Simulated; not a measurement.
Records of electronic-structure calculations.

```cif
data_zr8cl
_symmetry_space_group_name_H-M 'P 1'
_symmetry_Int_Tables_number 1
_cell_length_a 6.4600
_cell_length_b 3.2300
_cell_length_c 26.8399
_cell_angle_alpha 90.000
_cell_angle_beta 90.000
_cell_angle_gamma 60.000
_cell_volume 485.01
loop_
_atom_site_label
_atom_site_type_symbol
_atom_site_fract_x
_atom_site_fract_y
_atom_site_fract_z
_atom_site_occupancy
Zr1 Zr 0.33333 0.66667 0.31669 1
Zr2 Zr 0.83333 0.66667 0.31669 1
Zr3 Zr 0.00000 0.00000 0.41255 1
Zr4 Zr 0.50000 0.00000 0.41255 1
Zr5 Zr 0.32944 0.67056 0.51401 1
Zr6 Zr 0.83647 0.66353 0.50940 1
Zr7 Zr 0.98574 0.01426 0.60461 1
Zr8 Zr 0.51416 0.98584 0.60365 1
Cl9 Cl 0.18057 0.31943 0.67210 1
_calc_subject 'Simulated STM of Zr(0001)-(2x1)-Cl, fcc site'
_calc_method 'plane-wave DFT, PBE, built-in PAW; Tersoff-Hamann images (and 1 further level or step)'
_calc_program 'unnamed code'
_calc_settings_of_one_run 'cutoff 420 eV, 12×24×1 k-mesh, Fermi-Dirac occupations, smearing width 0.05 eV, surface Zr(0001)-(2x1)-Cl, fcc site, biases (-0.3, -1, -2, 0.3, 1, 2) V, heights (3.5) Å'
_calc_cost '4 runs, 25 min in all on 4 threads of Arm Neoverse N1, shared host (the runs of this entry)'
_calc_notes 'This run has no spin polarisation although its electron count is odd. The program’s warnings: xc potential rough in thin density. The in-plane cell was held at the value typed in, not relaxed. Spin-orbit coupling is left out.'
_calc_work_function '4.10 eV'
_calc_filled_states_sample_bias_minus_0p3_v_setpoint_the_mean_density_at_3p5_a 'corrugation 0.81 Å, highest 1.7 Å off the nearest upper atom (Zr)'
_calc_filled_states_sample_bias_minus_1_v_setpoint_the_mean_density_at_3p5_a 'corrugation 0.43 Å, highest 1.7 Å off the nearest upper atom (Zr)'
_calc_filled_states_sample_bias_minus_2_v_setpoint_the_mean_density_at_3p5_a 'corrugation 0.24 Å, highest over Cl'
_calc_empty_states_sample_bias_plus_0p3_v_setpoint_the_mean_density_at_3p5_a 'corrugation 0.58 Å, highest 1.7 Å off the nearest upper atom (Zr)'
_calc_empty_states_sample_bias_plus_1_v_setpoint_the_mean_density_at_3p5_a 'corrugation 0.19 Å, highest 1.8 Å off the nearest upper atom (Zr)'
_calc_empty_states_sample_bias_plus_2_v_setpoint_the_mean_density_at_3p5_a 'corrugation 0.32 Å, highest over Cl'
```

[Logs are printed without paths, hosts, clocks, repeated set-up lines and the standing remarks that a program may print on its own settings, such as how far it seeks lower states.]

[Hosts, paths, dates, database ids (printed as entryN), source tags and the programs' standing remarks are cut or masked in the printed files.]
